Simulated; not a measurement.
# What GeCl2 (model cell, started as fluorite) distorts into, part 2 of 3

Wanted: the energy along a soft mode of GeCl2 (model cell, started as fluorite) and the structure at the end.

DFT PBEsol, scalar-relativistic, plane waves, PAW.

So far, highest frequency on the path or at a solved wavevector (cm⁻¹): step 2 (phonons on a q mesh) 234. Also lowest frequency on the path (cm⁻¹): step 2 -82.6.

The structure was built from a prototype and need not be the compound's stable phase.

## 5. Energy along the mode, all amplitudes (two of the runs are shown above)

An imaginary frequency means negative curvature, so the energy should fall and then rise again as anharmonic terms take over.

This step gave:

```
depth at the lowest point sampled  : 15.50 meV/atom
largest atomic shift at that point : 0.32 Å
```

Table of energy from the parent by largest atomic shift:

```tsv
largest atomic shift (Å)	energy from the parent (meV/atom)
0.000	0
0.040	-0.451
0.080	-1.76
0.140	-5.04
0.220	-10.6
0.320	-15.5
0.450	-6.56
0.600	50.4
```

Displacement at unit largest shift by atom:

```tsv
atom	x (Å)	y (Å)	z (Å)	size
Ge1	0.000	-0.644	-0.765	1.000
Ge2	0.000	0.644	0.765	1.000
Cl3	0.000	0.152	0.128	0.199
Cl4	0.000	-0.152	-0.128	0.199
Cl5	0.000	0.152	0.128	0.199
Cl6	0.000	-0.152	-0.128	0.199
```

The lowest of the steps tried is at 0.32 Å, 15.5 meV/atom below the parent; the bottom of the well need not coincide with a step.

## 6. Relaxing from the distorted cell

Starting from the lowest point found, all atoms and the cell are let go, so that strain and other modes of the same symmetry can join in.

input.yaml reads:

```yaml
crystal:
  lattice:
    - [0.0, -3.2449479433, -3.2449479433]
    - [0.0, 3.2449479433, -3.2449479433]
    - [6.4898958866, 0.0, 0.0]
  atoms:
    - { symbol: Ge, position: [0.5694792258, 0.5059228232, 0.5] }
    - { symbol: Ge, position: [-0.0694792258, -0.0059228232, 0.0] }
    - { symbol: Cl, position: [-0.0138289845, 0.501178865, 0.75] }
    - { symbol: Cl, position: [0.5138289845, -0.001178865, 0.25] }
    - { symbol: Cl, position: [-0.0138289845, 0.501178865, 0.25] }
    - { symbol: Cl, position: [0.5138289845, -0.001178865, 0.75] }
kpoints:
  mp_grid: { grid: [6, 6, 4] }
hamiltonian:
  xc: pbesol
scf:
  occupations: { method: fixed }
output:
  forces: true
  stress: true
  eigenvalues: true
relax:
  adjacent_minimum: "off"
  f_tol: 0.002
  max_steps: 120
  cell: { stress_tol: 0.03 }
```

On the command line:

```bash
> dft run input.yaml --threads 4 --pin off --max-ram 7168MiB --backend cpu --events-out ev --progress --plain --runs-dir out
```

Numbers of over 12 decimals in the logs are rounded to 6 here.

Output:

```text
[...]
Crystal: 6 atoms, lattice volume = 136.673 Å³
Basis set: ecut = 420 eV, 2701 PW (Γ), exchange–correlation on 64×64×90 points (8 copies of the dense FFT grid, shifted against one another)
Bands: 34, of which v1, the nominal top of the filled ones, is band 28 counted from 1 (27 counted from 0)
Symmetry: 4 space group operations
[...]
k-points: 60 of 144
[...]
SCF iter   1: F=—  HF=-12754.195965 eV  |F-HF|=—  |Δ(HF+E_count)|=         —  Δρ=4.59e-3  dr2=4.38e-2  ethr=1.77e-3  ⟨swp⟩=4.8  Hψ=7035  notcnv=0  defer=211
[...]
SCF iter   7: F=-12754.181860 eV  HF=-12754.181860 eV  |F-HF|=1.51e-7  |Δ(HF+E_count)|=   2.81e-6  Δρ=5.26e-6  dr2=4.99e-8  ethr=1.79e-10  ⟨swp⟩=8.5  Hψ=10938  notcnv=0
SCF 1 converged in 7 iterations: F = -12754.181860 eV  dr2 = 4.99e-8
[...]
relax step   1: F+E_penalty+E_count = -12754.18185993 eV  Δ(F+E_penalty+E_count) = +0.000e0 eV  max|allowed force component| = 1.222e-1 eV/Å  Δτ_max = 0.0000 Å  P = +1.956 GPa  Ω = 136.673 Å³  (7 SCF iters, dr2 threshold 1.00e-7 eV, accepted)
Crystal: 6 atoms, lattice volume = 146.690 Å³
Basis set: ecut = 420 eV, 2855 PW (Γ), exchange–correlation on 64×64×90 points (8 copies of the dense FFT grid, shifted against one another)
[...]
iter 1 solved again at ethr=4.65e-4 eV; its pass at ethr=3.10e-3 eV (dr2=2.60e-1 eV) is discarded
[...]
SCF iter   7: F=-12754.228652 eV  HF=-12754.228652 eV  |F-HF|=9.76e-7  |Δ(HF+E_count)|=   8.11e-6  Δρ=1.13e-5  dr2=4.11e-7  ethr=1.07e-9  ⟨swp⟩=8.1  Hψ=10257  notcnv=0
SCF 2 converged in 7 iterations: F = -12754.228652 eV  dr2 = 4.11e-7
relax step   2: F+E_penalty+E_count = -12754.22865249 eV  Δ(F+E_penalty+E_count) = -4.679e-2 eV  max|allowed force component| = 3.274e-1 eV/Å  Δτ_max = 0.1904 Å  P = -0.965 GPa  Ω = 146.690 Å³  energy of the carried Pulay correction = -5.893e-4 eV  (7 SCF iters, dr2 threshold 6.00e-7 eV, accepted)
Crystal: 6 atoms, lattice volume = 150.267 Å³
Basis set: ecut = 420 eV, 2935 PW (Γ), exchange–correlation on 64×64×90 points (8 copies of the dense FFT grid, shifted against one another)
[...]
SCF iter   6: F=-12754.299031 eV  HF=-12754.299030 eV  |F-HF|=1.15e-6  |Δ(HF+E_count)|=   6.56e-6  Δρ=1.14e-5  dr2=3.84e-7  ethr=1.07e-9  ⟨swp⟩=9.0  Hψ=9672  notcnv=0
SCF 3 converged in 6 iterations: F = -12754.299031 eV  dr2 = 3.84e-7
relax step   3: F+E_penalty+E_count = -12754.29903134 eV  Δ(F+E_penalty+E_count) = -7.038e-2 eV  max|allowed force component| = 2.592e-1 eV/Å  Δτ_max = 0.0906 Å  P = -1.015 GPa  Ω = 150.267 Å³  energy of the carried Pulay correction = -7.898e-4 eV  (6 SCF iters, dr2 threshold 6.00e-7 eV, accepted)
[... from here on, the SCF cycles and remarks between the steps are left out ...]
relax step   4: F+E_penalty+E_count = -12754.35272663 eV  Δ(F+E_penalty+E_count) = -5.370e-2 eV  max|allowed force component| = 8.920e-2 eV/Å  Δτ_max = 0.1151 Å  P = +0.482 GPa  Ω = 150.069 Å³  energy of the carried Pulay correction = -7.788e-4 eV  (7 SCF iters, dr2 threshold 6.00e-7 eV, accepted)
relax step   5: F+E_penalty+E_count = -12754.36790387 eV  Δ(F+E_penalty+E_count) = -1.518e-2 eV  max|allowed force component| = 2.248e-2 eV/Å  Δτ_max = 0.0926 Å  P = +0.045 GPa  Ω = 156.880 Å³  energy of the carried Pulay correction = -1.148e-3 eV  (7 SCF iters, dr2 threshold 6.00e-7 eV, accepted)
relax step   6: F+E_penalty+E_count = -12754.36955363 eV  Δ(F+E_penalty+E_count) = -1.650e-3 eV  max|allowed force component| = 6.679e-3 eV/Å  Δτ_max = 0.0309 Å  P = -0.034 GPa  Ω = 156.025 Å³  energy of the carried Pulay correction = -1.102e-3 eV  (6 SCF iters, dr2 threshold 9.29e-8 eV, accepted)
relax step   7: F+E_penalty+E_count = -12754.36968920 eV  Δ(F+E_penalty+E_count) = -1.356e-4 eV  max|allowed force component| = 4.361e-3 eV/Å  Δτ_max = 0.0111 Å  P = +0.020 GPa  Ω = 155.617 Å³  energy of the carried Pulay correction = -1.081e-3 eV  (6 SCF iters, dr2 threshold 9.60e-9 eV, accepted)
relax step   8: F+E_penalty+E_count = -12754.36971061 eV  Δ(F+E_penalty+E_count) = -2.141e-5 eV  max|allowed force component| = 8.689e-4 eV/Å  Δτ_max = 0.0059 Å  P = +0.000 GPa  Ω = 155.611 Å³  energy of the carried Pulay correction = -1.080e-3 eV  (6 SCF iters, dr2 threshold 3.16e-9 eV, accepted)
relax step   9: F+E_penalty+E_count = -12754.36971603 eV  Δ(F+E_penalty+E_count) = -5.419e-6 eV  max|allowed force component| = 9.922e-4 eV/Å  Δτ_max = 0.0033 Å  P = -0.002 GPa  Ω = 155.586 Å³  energy of the carried Pulay correction = -1.079e-3 eV  (7 SCF iters, accepted)
relax step  10: F+E_penalty+E_count = -12754.36971593 eV  Δ(F+E_penalty+E_count) = +1.017e-7 eV  max|allowed force component| = 8.740e-4 eV/Å  Δτ_max = 0.0033 Å  P = -0.003 GPa  Ω = 155.612 Å³  energy of the carried Pulay correction = -1.080e-3 eV  (7 SCF iters, accepted)
relax step  11: F+E_penalty+E_count = -12754.38072264 eV  Δ(F+E_penalty+E_count) = -1.101e-2 eV  max|allowed force component| = 2.223e-3 eV/Å  Δτ_max = 0.0000 Å  P = +0.131 GPa  Ω = 155.612 Å³  stress off target by 3.31e-1 GPa  SCF on the basis re-selected at this cell (its energy is not comparable with the rows above)  (9 SCF iters)
relax step  12: F+E_penalty+E_count = -12754.38736825 eV  Δ(F+E_penalty+E_count) = -6.646e-3 eV  max|allowed force component| = 9.859e-3 eV/Å  Δτ_max = 0.0309 Å  P = +0.156 GPa  Ω = 158.290 Å³  energy of the carried Pulay correction = -1.737e-4 eV  (6 SCF iters, dr2 threshold 2.75e-7 eV, accepted)
relax step  13: F+E_penalty+E_count = -12754.36147710 eV  Δ(F+E_penalty+E_count) = +2.589e-2 eV  max|allowed force component| = 1.493e-1 eV/Å  Δτ_max = 0.0593 Å  P = -1.192 GPa  Ω = 166.529 Å³  energy of the carried Pulay correction = -9.833e-4 eV  (7 SCF iters, dr2 threshold 1.40e-7 eV, rejected (line search))
relax step  14: F+E_penalty+E_count = -12754.38926321 eV  Δ(F+E_penalty+E_count) = -1.895e-3 eV  max|allowed force component| = 9.738e-3 eV/Å  Δτ_max = 0.0147 Å  P = +0.018 GPa  Ω = 160.322 Å³  energy of the carried Pulay correction = -3.297e-4 eV  (10 SCF iters, accepted)
relax step  15: F+E_penalty+E_count = -12754.39004055 eV  Δ(F+E_penalty+E_count) = -7.773e-4 eV  max|allowed force component| = 2.577e-2 eV/Å  Δτ_max = 0.0052 Å  P = -0.030 GPa  Ω = 160.848 Å³  energy of the carried Pulay correction = -3.814e-4 eV  (7 SCF iters, dr2 threshold 2.84e-8 eV, accepted)
relax step  16: F+E_penalty+E_count = -12754.39057920 eV  Δ(F+E_penalty+E_count) = -5.386e-4 eV  max|allowed force component| = 9.659e-3 eV/Å  Δτ_max = 0.0275 Å  P = -0.017 GPa  Ω = 162.365 Å³  energy of the carried Pulay correction = -5.212e-4 eV  (7 SCF iters, dr2 threshold 4.15e-8 eV, accepted)
relax step  17: F+E_penalty+E_count = -12754.39065064 eV  Δ(F+E_penalty+E_count) = -7.144e-5 eV  max|allowed force component| = 6.838e-3 eV/Å  Δτ_max = 0.0053 Å  P = +0.019 GPa  Ω = 162.188 Å³  energy of the carried Pulay correction = -5.044e-4 eV  (6 SCF iters, dr2 threshold 5.83e-9 eV, accepted)
relax step  18: F+E_penalty+E_count = -12754.39071312 eV  Δ(F+E_penalty+E_count) = -6.247e-5 eV  max|allowed force component| = 5.463e-4 eV/Å  Δτ_max = 0.0042 Å  P = -0.002 GPa  Ω = 162.137 Å³  energy of the carried Pulay correction = -4.994e-4 eV  (5 SCF iters, dr2 threshold 4.08e-9 eV, accepted)
Basis set: ecut = 420 eV, 3163 PW (Γ), exchange–correlation on 80×60×90 points (8 copies of the dense FFT grid, shifted against one another)
[...]
SCF iter   9: F=-12754.391638 eV  HF=-12754.391638 eV  |F-HF|=5.46e-12  |Δ(HF+E_count)|=  2.18e-10  Δρ=2.60e-8  dr2=2.51e-12  ethr=1.00e-12  ⟨swp⟩=11.8  Hψ=11165  notcnv=0
SCF 19 converged in 9 iterations: F = -12754.391638 eV  dr2 = 2.51e-12
relax step  19: F+E_penalty+E_count = -12754.39163801 eV  Δ(F+E_penalty+E_count) = -9.249e-4 eV  max|allowed force component| = 7.961e-4 eV/Å  Δτ_max = 0.0000 Å  P = +0.004 GPa  Ω = 162.137 Å³  stress off target by 2.36e-2 GPa  SCF on the basis re-selected at this cell (its energy is not comparable with the rows above)  (9 SCF iters)
[...]
SCF converged after 9 iterations
Free energy (F): -12754.391638 eV
[...]
Internal energy: -12754.391638 eV  (E = F + TS)
E sigma→0 (E₀):  -12754.391638 eV
Fermi energy:    2.536780 eV
[...]
--- Forces (eV/Å), atoms counted from 1 ---
  atom   1  Ge     0.00000000    -0.00016587    -0.00079606
  atom   2  Ge     0.00000000     0.00016587     0.00079606
  atom   3  Cl    -0.00030754    -0.00001050    -0.00016964
  atom   4  Cl    -0.00030754     0.00001050     0.00016964
  atom   5  Cl     0.00030754    -0.00001050    -0.00016964
  atom   6  Cl     0.00030754     0.00001050     0.00016964
  max |Σ_I F_I| component: 1.08e-19 eV/Å
--- Stress (GPa, compression-positive) ---
       -0.007632      -0.000000       0.000000
       -0.000000       0.008749       0.013591
        0.000000       0.013591       0.011126
  P = ⅓ Tr σ = 0.0041 GPa (0.041 kbar)
--- Band table (eV; the first three rows and the last of 60) ---
  k-point 0: bands = [... 24 lower, 1.4388, 1.8090, 1.8220, 1.8525, 5.2279, 5.5917, 6.5175, 6.6982, ... 2 higher]
  k-point 1: bands = [... 24 lower, 1.3604, 1.4095, 1.7888, 2.0789, 5.5992, 6.0057, 6.2985, 6.4791, ... 2 higher]
  k-point 2: bands = [... 24 lower, 1.3041, 1.3041, 2.0592, 2.0592, 6.1599, 6.1599, 6.3854, 6.3854, ... 2 higher]
  k-point 59: bands = [... 24 lower, 1.4150, 1.4150, 2.3045, 2.3045, 6.2979, 6.2979, 7.4191, 7.4191, ... 2 higher]
--- Relaxed structure (17 steps of the walk, 16 accepted, 2 SCFs on fresh bases) ---
  F+E_penalty+E_count = -12754.39163801 eV   max|allowed force component| = 7.961e-4 eV/Å   (the final SCF, on the basis selected at the relaxed cell)
  cell:  # Å, volume = 162.1374 Å³
    - [0.0, -3.970153, -3.968264]
    - [0.0, 3.079691, -3.077803]
    - [6.633998, 0.0, 0.0]
  atoms:
    - { symbol: Ge, position: [0.659738, 0.499526, 0.5] }
    - { symbol: Ge, position: [-0.159738, 0.000473636, 0] }
    - { symbol: Cl, position: [-0.018721, 0.499931, 0.745390] }
    - { symbol: Cl, position: [0.518721, 6.908295382396235e-5, 0.245390] }
    - { symbol: Cl, position: [-0.018721, 0.499931, 0.254610] }
    - { symbol: Cl, position: [0.518721, 6.908295382396235e-5, 0.754610] }
```

Wall time 76 s (4 threads of Arm Neoverse V2, shared host); peak memory 0.62 GiB; 5 min of CPU time.

The steps of the relaxation:

```tsv
step	energy less that of the first step (eV)	largest force component (eV/Å)	pressure (GPa)	volume (Å³)
1	0.0000	0.1222	1.96	136.67
2	-0.0468	0.3274	-0.97	146.69
3	-0.1172	0.2592	-1.02	150.27
4	-0.1709	0.0892	0.48	150.07
5	-0.1860	0.0225	0.05	156.88
6	-0.1877	0.0067	-0.03	156.03
7	-0.1878	0.0044	0.02	155.62
8	-0.1879	0.0009	0.00	155.61
9	-0.1879	0.0010	0.00	155.59
10	-0.1879	0.0009	0.00	155.61
11*	-0.1989	0.0022	0.13	155.61
12	-0.2055	0.0099	0.16	158.29
13	-0.1796	0.1493	-1.19	166.53
14	-0.2074	0.0097	0.02	160.32
15	-0.2082	0.0258	-0.03	160.85
16	-0.2087	0.0097	-0.02	162.36
17	-0.2088	0.0068	0.02	162.19
18	-0.2089	0.0005	0.00	162.14
19*	-0.2098	0.0008	0.00	162.14
```

Relaxation steps marked * repeat the geometry before them on a plane-wave basis chosen anew for their cell, so energy and pressure can jump there. Relaxation step 13 was tried and not accepted.

The run keeps the 4 symmetry operations that it works with, so distortions that break them were not tested.

```tsv
cell as run	before	after	change
a (Å)	4.589	5.613	+22.3 %
b (Å)	4.589	4.354	-5.1 %
c (Å)	6.490	6.634	+2.2 %
γ (°)	90.00	90.03	+0.0 %
volume (Å³/atom)	22.78	27.02	+18.6 %
```

The atoms that moved most (Å, as changes of fractional coordinates times the final cell):

```tsv
atom	dx	dy	dz	length
Ge1	0.000	-0.378	-0.338	0.507
Ge2	0.000	0.378	0.338	0.507
Cl6	0.031	-0.016	-0.023	0.041
Cl3	-0.031	0.016	0.023	0.041
Cl4	-0.031	-0.016	-0.023	0.041
Cl5	0.031	0.016	0.023	0.041
```

This step gave:

| Property | Result |
| --- | --- |
| pressure | 0.004081 GPa |
| gap on the k-mesh | 2.610 eV |
| volume per atom | 27.02 Å³ |

The distorted start has space group P2_1/m; the relaxation ends in Pmmn.

## 7. The new phase in its own primitive cell

The relaxed structure is symmetrised, reduced to its primitive cell and relaxed tightly, as its phonons need.

input.yaml reads:

```yaml
crystal:
  lattice:
    - [4.3540059034, 0.0, 0.0]
    - [0.0, 6.6339983016, 0.0]
    - [0.0, 0.0, 5.6133086976]
  atoms:
    - { symbol: Ge, position: [0.5, 0.5, 0.4097377355] }
    - { symbol: Ge, position: [0.0, 0.0, 0.5902622645] }
    - { symbol: Cl, position: [0.5, 0.2546104773, 0.7312790135] }
    - { symbol: Cl, position: [0.0, 0.7546104773, 0.2687209865] }
    - { symbol: Cl, position: [0.5, 0.7453895227, 0.7312790135] }
    - { symbol: Cl, position: [0.0, 0.2453895227, 0.2687209865] }
kpoints:
  mp_grid: { grid: [6, 4, 4] }
hamiltonian:
  xc: pbesol
scf:
  occupations: { method: fixed }
output:
  forces: true
  stress: true
  eigenvalues: true
relax:
  adjacent_minimum: "off"
  f_tol: 0.001
  max_steps: 60
  cell: { stress_tol: 0.01 }
```

Output:

```text
[...]
Crystal: 6 atoms, lattice volume = 162.137 Å³
Basis set: ecut = 420 eV, 3163 PW (Γ), exchange–correlation on 60×90×80 points (8 copies of the dense FFT grid, shifted against one another)
Bands: 34, of which v1, the nominal top of the filled ones, is band 28 counted from 1 (27 counted from 0)
Symmetry: 8 space group operations
[...]
k-points: 36 of 96
[...]
cell:  # Å, volume = 162.9131 Å³
    - [4.336778, 0.0, 0.0]
    - [0.0, 6.638583, 0.0]
    - [0.0, 0.0, 5.658656]
  atoms:
    - { symbol: Ge, position: [0.5, 0.5, 0.411283] }
    - { symbol: Ge, position: [0, 0, 0.588717] }
    - { symbol: Cl, position: [0.5, 0.254691, 0.730500] }
    - { symbol: Cl, position: [0, 0.754691, 0.269500] }
    - { symbol: Cl, position: [0.5, 0.745309, 0.730500] }
    - { symbol: Cl, position: [0, 0.245309, 0.269500] }
[key lines of the parts left out:]
SCF converged after 9 iterations
Free energy (F): -12754.391747 eV
Fermi energy:    2.490428 eV
P = ⅓ Tr σ = 0.0018 GPa (0.018 kbar)
```

It took 26 s on 4 threads; peak memory 0.56 GiB.

Relaxation path:

```tsv
step	energy less that of the first step (eV)	largest force component (eV/Å)	pressure (GPa)	volume (Å³)
1	0.0000	0.0007	0.00	162.14
2	0.0000	0.0010	0.00	162.22
3	0.0000	0.0028	0.01	162.82
4	0.0035	0.0649	-0.44	164.19
5	0.0000	0.0003	-0.01	162.95
6	0.0000	0.0006	-0.01	162.99
7	-0.0001	0.0015	0.00	162.98
8	-0.0001	0.0015	0.00	162.95
9	-0.0001	0.0010	0.00	162.91
10*	-0.0001	0.0009	0.00	162.91
```

Relaxation steps marked * repeat the geometry before them on a plane-wave basis chosen anew for their cell, so energy and pressure can jump there. Relaxation step 4 was tried and not accepted.

The run keeps the 8 symmetry operations that it works with, so distortions that break them were not tested.

```tsv
conventional cell, symmetrised	before	after	change
a (Å)	4.354	4.337	-0.4 %
b (Å)	6.634	6.639	+0.1 %
c (Å)	5.613	5.659	+0.8 %
volume (Å³/atom)	27.02	27.15	+0.5 %
```

The relaxed structure:

```xyz
6
Lattice="4.3368 0.0000 0.0000 0.0000 6.6386 0.0000 0.0000 0.0000 5.6587" Properties=species:S:1:pos:R:3 pbc="T T T"
Ge    2.1684    3.3193    2.3273
Ge    0.0000    0.0000    3.3313
Cl    2.1684    1.6908    4.1336
Cl    0.0000    5.0101    1.5250
Cl    2.1684    4.9478    4.1336
Cl    0.0000    1.6285    1.5250
```

This step gave:

```
pressure           : 0.001825 GPa
gap on the k-mesh  : 2.625 eV
volume per atom    : 27.15 Å³
direct gap on mesh : 3.192 eV
```

The largest force component left is 0.94 meV/Å and the pressure is 0.002 GPa, within the tolerances set. The cell now holds 27.15 Å³/atom.

(Part 2 of 3 ends here.)

[Logs are printed without paths, hosts, clocks, repeated set-up lines and the standing remarks that a program may print on its own settings, such as how far it seeks lower states.]

[Hosts, paths, dates, database ids (printed as entryN), source tags and the programs' standing remarks are cut or masked in the printed files.]
